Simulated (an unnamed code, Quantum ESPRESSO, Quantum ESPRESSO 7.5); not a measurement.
# Al(100), 3 layers, 2×2 cell, Au on a top site: simulated STM images

Wanted: constant-height and constant-current maps of Al(100), 3 layers, 2×2 cell, Au on a top site.

Program: Quantum ESPRESSO 7.5. Level of theory: plane-wave DFT, PBE, GBRV ultrasoft pseudopotentials (geometry and cross-check by the unnamed code with PAW datasets; geometry under PBE). Results are calculated unless marked as measured.

Report form: the programs' logs are mostly left out.

## (1) Starting point

The cell holds 13 atoms: 12 Al and 1 Au. Its edges and angles: a = 5.728 Å, b = 5.728 Å, c = 21.050 Å, α = 90.0°, β = 90.0°, γ = 90.0°. It derives from Al. Vacuum lies along c.

## (2) Relaxation with the unnamed code

A relaxation in the unnamed code fixes the structure of this slab for the runs on it.

Input file input.yaml:

```yaml
crystal:
  lattice:
    - [5.7275649276, 0.0, 0.0]
    - [0.0, 5.7275649276, 0.0]
    - [0.0, 0.0, 21.05]
  atoms:
    - { symbol: Al, position: [0.0, 0.0, 0.3562945368] }
    - { symbol: Al, position: [0.0, 0.5, 0.3562945368] }
    - { symbol: Al, position: [0.5, 0.0, 0.3562945368] }
    - { symbol: Al, position: [0.5, 0.5, 0.3562945368] }
    - { symbol: Al, position: [0.25, 0.25, 0.4524940618] }
    - { symbol: Al, position: [0.25, 0.75, 0.4524940618] }
    - { symbol: Al, position: [0.75, 0.25, 0.4524940618] }
    - { symbol: Al, position: [0.75, 0.75, 0.4524940618] }
    - { symbol: Al, position: [0.0, 0.0, 0.5486935867] }
    - { symbol: Al, position: [0.0, 0.5, 0.5486935867] }
    - { symbol: Al, position: [0.5, 0.0, 0.5486935867] }
    - { symbol: Al, position: [0.5, 0.5, 0.5486935867] }
    - { symbol: Au, position: [0.0, 0.0, 0.670783848] }
kpoints:
  mp_grid: { grid: [4, 4, 1] }
hamiltonian:
  xc: pbe
scf:
  occupations: { method: fermi_dirac, width: 0.05 }
  convergence: { dr2_threshold: 1.0e-08 }
relax:
  f_tol: 0.02
  constraints: [{ sites: [0, 1, 2, 3] }]
output:
  write_potential: true
  write_density: true
  volumetric_format: npy
```

On the command line:

```console
> dft run input.yaml --threads 4 --pin off --max-ram 8192MiB --backend cpu --events-out ev --progress --plain --runs-dir out
```

It took 22 s on 4 threads of Arm Neoverse V2, shared host; peak memory 0.93 GiB; 82 s of CPU time.

The steps of the relaxation:

| step | energy less that of the first step (eV) | largest force component (eV/Å) |
| --- | --- | --- |
| 1 | 0.0000 | 1.3546 |
| 2 | -0.1999 | 0.8030 |
| 3 | -0.3240 | 0.4739 |
| 4 | -0.4277 | 0.1699 |
| 5 | -0.4457 | 0.0582 |
| 6 | -0.4473 | 0.0573 |
| 7 | -0.4478 | 0.0079 |

Forces are held to the 8 operations that the run works with; a distortion that breaks them can't arise in this run.

The atoms that moved most (Å):

| atom | dx | dy | dz | length |
| --- | --- | --- | --- | --- |
| Au13 | 0.000 | 0.000 | -0.703 | 0.703 |
| Al9 | 0.000 | 0.000 | -0.477 | 0.477 |
| Al10 | 0.000 | 0.000 | -0.121 | 0.121 |
| Al11 | 0.000 | 0.000 | -0.121 | 0.121 |
| Al8 | -0.029 | -0.029 | -0.097 | 0.105 |
| Al6 | 0.029 | -0.029 | -0.097 | 0.105 |
| Al7 | -0.029 | 0.029 | -0.097 | 0.105 |
| Al5 | 0.029 | 0.029 | -0.097 | 0.105 |

The relaxation lowers the energy by 34 meV an atom. Held were the atoms numbered 1, 2, 3 and 4; the forces quoted are those on the free ones.

Read from the output:

```
free energy             : -19594.7755 eV
energy at zero smearing : -19594.7563 eV
smearing term TS        : 0.03851 eV
Fermi energy            : -0.1778 eV
symmetry operations     : 8
```

## (3) Self-consistent run

The faces differ, yet the run goes without a dipole correction: the window maps sit close to the surface, but its vacuum levels are no clean work functions.

Level of this step: plane-wave DFT, PBE, GBRV ultrasoft pseudopotentials (Quantum ESPRESSO 7.5).

Input file scf.in:

```
&control
  prefix = 'scf'
  outdir = './out'
  pseudo_dir = './pseudo'
  calculation = 'scf'
  tprnfor = .true.
/
&system
  ibrav = 0
  nat = 13
  ntyp = 2
  ecutwfc = 40
  ecutrho = 200
  occupations = 'smearing'
  smearing = 'gaussian'
  degauss = 0.01
/
&electrons
  conv_thr = 1e-07
  mixing_beta = 0.4
  electron_maxstep = 120
  mixing_mode = 'local-TF'
/
ATOMIC_SPECIES
  Al  26.9815  al_pbe_v1.uspp.F.UPF
  Au  196.9666  au_pbe_v1.uspp.F.UPF
CELL_PARAMETERS angstrom
  5.72756492760000 0.00000000000000 0.00000000000000
  0.00000000000000 5.72756492760000 0.00000000000000
  0.00000000000000 0.00000000000000 21.05000000000000
ATOMIC_POSITIONS crystal
  Al  0.000000000000 0.000000000000 0.356294536800
  Al  0.000000000000 0.500000000000 0.356294536800
  Al  0.500000000000 0.000000000000 0.356294536800
  Al  0.500000000000 0.500000000000 0.356294536800
  Al  0.255123683650 0.255123683650 0.447894170317
  Al  0.255123683650 0.744876316350 0.447894170317
  Al  0.744876316350 0.255123683650 0.447894170317
  Al  0.744876316350 0.744876316350 0.447894170317
  Al  0.000000000000 0.000000000000 0.526035620026
  Al  0.000000000000 0.500000000000 0.542965145037
  Al  0.500000000000 0.000000000000 0.542965145037
  Al  0.500000000000 0.500000000000 0.544416627286
  Au  0.000000000000 0.000000000000 0.637402213895
K_POINTS automatic
  4 4 1 0 0 0
```

On the command line:

```console
> OMP_NUM_THREADS=1 mpirun -n 4 pw.x -nk 1 -in scf.in > scf.out
```

Numbers from this step:

```
free energy             : -2655.0735 eV
energy at zero smearing : -2655.0525 eV
Fermi energy            : -0.3198 eV
```

## (4) Potential by pp.x

The electrostatic potential (plot_num = 11) is written and averaged over planes.

Input file pot.in:

```
&inputpp
  prefix = 'scf'
  outdir = './out'
  filplot = 'pot.dat'
  plot_num = 11
/
```

On the command line:

```console
> OMP_NUM_THREADS=1 mpirun -n 4 pp.x -in pot.in > pot.out
```

This step gave:

| Property | Result |
| --- | --- |
| slope of the potential above | 0.01455 eV/Å |
| upper vacuum line continued to the top atoms, over the Fermi level | 4.153 eV |
| slope of the potential below | 0.01424 eV/Å |
| lower vacuum line continued to the bottom atoms, over the Fermi level | 4.371 eV |

Electrostatic potential energy of an electron; zero at the Fermi level. Table of potential energy, planar mean by z:

| z (Å) | potential energy, planar mean (eV) |
| --- | --- |
| 0 | 4.26 |
| 1 | 4.28 |
| 2 | 4.29 |
| 3 | 4.31 |
| 4 | 4.31 |
| 5 | 4.24 |
| 6 | 3.18 |
| 7 | -6.07 |
| 8 | -6.47 |
| 9 | -7.64 |
| 10 | -5.70 |
| 11 | -8.39 |
| 12 | -3.91 |
| 13 | 2.26 |
| 14 | 2.82 |
| 15 | 4.03 |
| 16 | 4.18 |
| 17 | 4.20 |
| 18 | 4.22 |
| 19 | 4.23 |
| 20 | 4.25 |

The vacuum slopes by 15 meV/Å, alike on both sides: the field of the images of an uncorrected polar slab, so these levels are no clean work functions.

## (5) Non-self-consistent run on a denser mesh

An energy window needs more k-points and empty bands than the ground state, and tightly converged tails in the vacuum.

nscf.in, as its differences from the input of step 3:

```diff
@@ -1,7 +1,6 @@
 &control
-  prefix = 'scf'
+  prefix = 'nscf'
   outdir = './out'
   pseudo_dir = './pseudo'
-  calculation = 'scf'
-  tprnfor = .true.
+  calculation = 'nscf'
 /
@@ -16,5 +15,6 @@
   degauss = 0.01
+  nbnd = 37
 /
 &electrons
-  conv_thr = 1e-07
+  conv_thr = 1e-09
   mixing_beta = 0.4
@@ -22,2 +22,3 @@
   mixing_mode = 'local-TF'
+  diago_full_acc = .true.
 /
@@ -45,2 +46,2 @@
 K_POINTS automatic
-  4 4 1 0 0 0
+  8 8 1 0 0 0
```

On the command line:

```console
> cp -r out/scf.save out/nscf.save
> cp out/scf.xml out/nscf.xml
> OMP_NUM_THREADS=1 mpirun -n 4 pw.x -nk 1 -in nscf.in > nscf.out
```

Read from the output:

- Fermi energy: -0.1838 eV

## (6) States from -0.5 to 0 eV

plot_num = 10 sums |ψ|² between emin and emax. In the Tersoff-Hamann picture the current is taken as proportional to this sum, best at low bias; filled states show at negative sample bias.

Input file ildos0.in:

```
&inputpp
  prefix = 'nscf'
  outdir = './out'
  filplot = 'ildos0.dat'
  plot_num = 10
  emin = -0.6838
  emax = -0.1838
/
```

On the command line:

```console
> OMP_NUM_THREADS=1 mpirun -n 4 pp.x -in ildos0.in > ildos0.out
```

Hardware: 4 MPI ranks.

This step gave:

```
corrugation, -0.5 to 0 eV, current set at 2.5 Å                                   : 1.493 Å
decay constant κ of the states from -0.5 to 0 eV (the density falls as exp(−2κz)) : 1.143 Å⁻¹
```

Window -0.5 to 0 eV. Table of planar mean of the window's density by height over the top atom:

| height over the top atom (Å) | planar mean of the window's density (e/Å³) |
| --- | --- |
| 1.50 | 6.3e-4 |
| 1.70 | 4.2e-4 |
| 1.90 | 2.8e-4 |
| 2.10 | 1.8e-4 |
| 2.30 | 1.2e-4 |
| 2.50 | 7.5e-5 |
| 2.70 | 4.8e-5 |
| 2.90 | 3.1e-5 |
| 3.10 | 1.9e-5 |
| 3.30 | 1.2e-5 |
| 3.50 | 7.8e-6 |
| 3.70 | 4.9e-6 |
| 3.90 | 3.0e-6 |
| 4.10 | 1.9e-6 |
| 4.30 | 1.3e-6 |
| 4.50 | 8.6e-7 |
| 4.70 | 5.8e-7 |
| 4.90 | 3.5e-7 |

Density over a1 and a2. Window -0.5 to 0 eV about the Fermi level; constant height, 2.5 Å over the top atom.

Ten even steps from '0' (0.08 × 1e-4 e/Å³) to '9' (3.37 × 1e-4 e/Å³):
```
9987653221000000122356789
9887543211000000112345788
7776543211000000112345677
6655432110000000011234556
5544322110000000011223445
3333221100000000001122333
2222111000000000000111222
2211110000000000000011112
1111000000000000000000111
0000000000000000000000000
0000000000000000000000000
0000000000000000000000000
0000000000000000000000000
0000000000000000000000000
0000000000000000000000000
1111000000000000000000111
2211110000000000000011112
2222111000000000000111222
3333221100000000001122333
5544322110000000011223445
6655432110000000011234556
7776543211000000112345677
9887543211000000112345788
9987653221000000122356789
9997653221000000122356799
```
Columns: a1 from 0 to 0.96; rows upwards: a2 from 0 to 0.96.

Tip height over the top atom over a1 and a2. Window -0.5 to 0 eV about the Fermi level; constant current, set by the mean density at 2.5 Å.

Ten even steps from '_' (1.64 Å) to '@' (3.12 Å):
```
@@@@@@@@%%%%##**++==--::....::--==++**##%%%%@@@@@@
@@@@@@@@%%%%##**++==--::....::--==++**##%%%%@@@@@@
@@@@@@%%%%####**++==::........::==++**####%%%%@@@@
%%%%%%%%####**++==--::........::--==++**####%%%%%%
%%%%%%####**++++==::....____....::==++++**####%%%%
########**++++==--::..________..::--==++++**######
********++++==--::..____________..::--==++++******
++++++++====--::..________________..::--====++++++
========--::::..____________________..::::--======
------::::....________________________....::::----
::::::......____________________________......::::
..........________________________________........
..........________________________________........
::::::......____________________________......::::
------::::....________________________....::::----
========--::::..____________________..::::--======
++++++++====--::..________________..::--====++++++
********++++==--::..____________..::--==++++******
########**++++==--::..________..::--==++++**######
%%%%%%####**++++==::....____....::==++++**####%%%%
%%%%%%%%####**++==--::........::--==++**####%%%%%%
@@@@@@%%%%####**++==::........::==++**####%%%%@@@@
@@@@@@@@%%%%##**++==--::....::--==++**##%%%%@@@@@@
@@@@@@@@%%%%##**++==--::....::--==++**##%%%%@@@@@@
@@@@@@@@%%%%##**++==--::....::--==++**##%%%%@@@@@@
```
Columns: a1 from 0 to 0.96; rows upwards: a2 from 0 to 0.96.

Density of the states in the window in the ca plane at fractional y = 0.000, with atoms of Al and Au within 0.2 Å of it.

Values in units of 1e-2 Å⁻³, 8 rows by 16 columns, each cell a mean:
```
0.0 0.5 1.4 1.2 1.2 1.2 1.0 0.3 0.8 1.3 0.4 0.1 0.0 0.0 0.0 0.0
0.0 0.3 1.2 1.4 1.3 1.2 1.4 0.8 0.4 0.7 0.2 0.0 0.0 0.0 0.0 0.0
0.0 0.3 1.1 1.4 1.3 1.2 1.4 1.4 0.7 0.2 0.1 0.0 0.0 0.0 0.0 0.0
0.1 0.5 1.2 1.8 1.2 1.0 0.9 2.7 1.3 0.2 0.0 0.0 0.0 0.0 0.0 0.0
0.0 0.4 1.2 1.3 1.2 1.0 1.0 1.8 1.2 0.2 0.0 0.0 0.0 0.0 0.0 0.0
0.0 0.3 1.1 1.5 1.3 1.2 1.5 1.2 0.5 0.3 0.1 0.0 0.0 0.0 0.0 0.0
0.0 0.3 1.3 1.4 1.2 1.2 1.4 0.6 0.4 0.9 0.3 0.0 0.0 0.0 0.0 0.0
0.0 0.5 1.5 2.0 1.2 1.2 1.5 0.2 1.0 1.5 0.4 0.1 0.0 0.0 0.0 0.0
```
Columns run along c (16.0 Å, from fractional 0.21 to 0.97 of the cell), rows up along a (5.7 Å). Atoms in or near the plane, at fractional coordinates: Al at (0.36, 0.00), Al at (0.36, 0.50), Al at (0.53, 0.00), Al at (0.54, 0.50), Au at (0.64, 0.00).

Shared out to the nearest atoms, the density of the states in the window (by size) has 95 % on Al; its largest share on one atom is 11 % (Al4), and it takes 10 of the 13 atoms to pass 80 %.

## (7) Image for the window 0 to 0.5 eV

Input file ildos1.in:

```
&inputpp
  prefix = 'nscf'
  outdir = './out'
  filplot = 'ildos1.dat'
  plot_num = 10
  emin = -0.1838
  emax = 0.3162
/
```

On the command line:

```console
> OMP_NUM_THREADS=1 mpirun -n 4 pp.x -in ildos1.in > ildos1.out
```

Read from the output:

```
corrugation, 0 to 0.5 eV, current set at 3.5 Å                                   : 2.077 Å
decay constant κ of the states from 0 to 0.5 eV (the density falls as exp(−2κz)) : 0.9857 Å⁻¹
```

Window 0 to 0.5 eV. Planar mean of the window's density against height over the top atom:

| height over the top atom (Å) | planar mean of the window's density (e/Å³) |
| --- | --- |
| 1.50 | 0.00269 |
| 1.70 | 0.00193 |
| 1.90 | 0.00136 |
| 2.10 | 9.4e-4 |
| 2.30 | 6.4e-4 |
| 2.50 | 4.4e-4 |
| 2.70 | 3.0e-4 |
| 2.90 | 2.0e-4 |
| 3.10 | 1.4e-4 |
| 3.30 | 9.1e-5 |
| 3.50 | 6.1e-5 |
| 3.70 | 4.1e-5 |
| 3.90 | 2.8e-5 |
| 4.10 | 1.9e-5 |
| 4.30 | 1.3e-5 |
| 4.50 | 8.8e-6 |
| 4.70 | 6.0e-6 |
| 4.90 | 4.1e-6 |

Density over a1 and a2. Window 0 to 0.5 eV about the Fermi level; constant height, 2.5 Å over the top atom.

Values in units of 1e-3 e/Å³, 12 rows by 16 columns, each cell a mean:
```
1.9 1.7 1.4 1.0 0.7 0.4 0.3 0.2 0.2 0.2 0.3 0.5 0.8 1.1 1.5 1.8
1.4 1.3 1.0 0.8 0.5 0.3 0.2 0.2 0.1 0.2 0.2 0.4 0.6 0.9 1.1 1.3
0.9 0.8 0.7 0.5 0.3 0.2 0.2 0.1 0.1 0.1 0.2 0.3 0.4 0.6 0.7 0.8
0.5 0.4 0.4 0.3 0.2 0.1 0.1 0.1 0.1 0.1 0.1 0.2 0.2 0.3 0.4 0.5
0.3 0.2 0.2 0.2 0.1 0.1 0.1 0.0 0.0 0.1 0.1 0.1 0.1 0.2 0.2 0.3
0.2 0.2 0.1 0.1 0.1 0.1 0.0 0.0 0.0 0.0 0.1 0.1 0.1 0.1 0.2 0.2
0.2 0.2 0.2 0.1 0.1 0.1 0.1 0.0 0.0 0.0 0.1 0.1 0.1 0.1 0.2 0.2
0.3 0.3 0.3 0.2 0.2 0.1 0.1 0.1 0.1 0.1 0.1 0.1 0.2 0.2 0.3 0.3
0.6 0.6 0.5 0.4 0.3 0.2 0.1 0.1 0.1 0.1 0.1 0.2 0.3 0.4 0.5 0.6
1.1 1.0 0.8 0.6 0.4 0.3 0.2 0.1 0.1 0.1 0.2 0.3 0.5 0.7 0.9 1.1
1.6 1.5 1.2 0.9 0.6 0.4 0.2 0.2 0.2 0.2 0.3 0.4 0.7 1.0 1.3 1.6
2.0 1.8 1.4 1.0 0.7 0.4 0.3 0.2 0.2 0.2 0.3 0.5 0.8 1.2 1.6 1.9
```
Columns: a1 from 0 to 0.96; rows upwards: a2 from 0 to 0.96.

Density over a1 and a2. Window 0 to 0.5 eV about the Fermi level; constant height, 3.5 Å over the top atom.

Values in units of 1e-4 e/Å³, 12 rows by 16 columns, each cell a mean:
```
1.8 1.7 1.5 1.2 0.9 0.7 0.5 0.4 0.4 0.4 0.5 0.7 1.0 1.3 1.6 1.8
1.5 1.4 1.2 1.0 0.8 0.5 0.4 0.3 0.3 0.4 0.5 0.6 0.8 1.1 1.3 1.4
1.1 1.0 0.9 0.7 0.6 0.4 0.3 0.3 0.2 0.3 0.4 0.5 0.6 0.8 1.0 1.1
0.7 0.7 0.6 0.5 0.4 0.3 0.2 0.2 0.2 0.2 0.3 0.3 0.4 0.5 0.6 0.7
0.5 0.5 0.4 0.4 0.3 0.2 0.2 0.1 0.1 0.2 0.2 0.2 0.3 0.4 0.4 0.5
0.4 0.4 0.3 0.3 0.2 0.2 0.1 0.1 0.1 0.1 0.2 0.2 0.2 0.3 0.4 0.4
0.4 0.4 0.4 0.3 0.2 0.2 0.2 0.1 0.1 0.1 0.2 0.2 0.3 0.3 0.4 0.4
0.6 0.6 0.5 0.4 0.3 0.3 0.2 0.2 0.2 0.2 0.2 0.3 0.4 0.4 0.5 0.6
0.9 0.8 0.7 0.6 0.5 0.4 0.3 0.2 0.2 0.2 0.3 0.4 0.5 0.6 0.8 0.9
1.3 1.2 1.0 0.8 0.7 0.5 0.4 0.3 0.3 0.3 0.4 0.5 0.7 0.9 1.1 1.2
1.7 1.6 1.4 1.1 0.8 0.6 0.5 0.4 0.3 0.4 0.5 0.7 0.9 1.2 1.4 1.6
1.9 1.8 1.5 1.2 0.9 0.7 0.5 0.4 0.4 0.4 0.6 0.8 1.0 1.3 1.6 1.8
```
Columns: a1 from 0 to 0.96; rows upwards: a2 from 0 to 0.96.

Tip height over the top atom over a1 and a2. Window 0 to 0.5 eV about the Fermi level; constant current, set by the mean density at 3.5 Å.

Values in Å, 12 rows by 16 columns, each cell a mean:
```
3.98 3.95 3.89 3.80 3.69 3.52 3.36 3.22 3.17 3.27 3.41 3.59 3.73 3.84 3.92 3.96
3.90 3.88 3.82 3.72 3.59 3.43 3.27 3.11 3.08 3.17 3.32 3.50 3.64 3.76 3.84 3.89
3.77 3.74 3.68 3.58 3.45 3.28 3.11 2.93 2.89 2.99 3.16 3.35 3.50 3.62 3.71 3.75
3.58 3.55 3.48 3.38 3.24 3.05 2.84 2.64 2.60 2.71 2.92 3.12 3.29 3.42 3.51 3.56
3.36 3.33 3.26 3.15 2.98 2.76 2.51 2.27 2.20 2.35 2.59 2.85 3.05 3.19 3.29 3.34
3.21 3.18 3.11 2.98 2.81 2.56 2.27 2.01 1.95 2.09 2.37 2.66 2.88 3.03 3.14 3.19
3.26 3.24 3.16 3.04 2.87 2.62 2.36 2.10 2.03 2.19 2.44 2.73 2.94 3.08 3.19 3.25
3.46 3.43 3.36 3.26 3.11 2.90 2.67 2.45 2.40 2.52 2.75 2.99 3.17 3.30 3.40 3.44
3.68 3.65 3.58 3.48 3.34 3.17 2.98 2.80 2.76 2.86 3.05 3.24 3.40 3.52 3.61 3.66
3.84 3.81 3.75 3.66 3.52 3.36 3.20 3.03 2.99 3.09 3.25 3.43 3.58 3.70 3.78 3.83
3.94 3.92 3.86 3.77 3.65 3.48 3.33 3.17 3.13 3.23 3.38 3.55 3.69 3.81 3.88 3.93
3.98 3.97 3.91 3.82 3.70 3.54 3.38 3.23 3.19 3.29 3.43 3.61 3.75 3.85 3.94 3.98
```
Columns: a1 from 0 to 0.96; rows upwards: a2 from 0 to 0.96.

[end of part 1 of 2]

[Logs are printed without paths, hosts, clocks, repeated set-up lines and the standing remarks that a program may print on its own settings, such as how far it seeks lower states.]

[Hosts, paths, dates, database ids (printed as entryN), source tags and the programs' standing remarks are cut or masked in the printed files.]

[Maps of the electrostatic potential energy from the unnamed code leave out the sawtooth potential of an applied field or a dipole correction, so their vacuum need not be flat; planar profiles and work functions include it.]
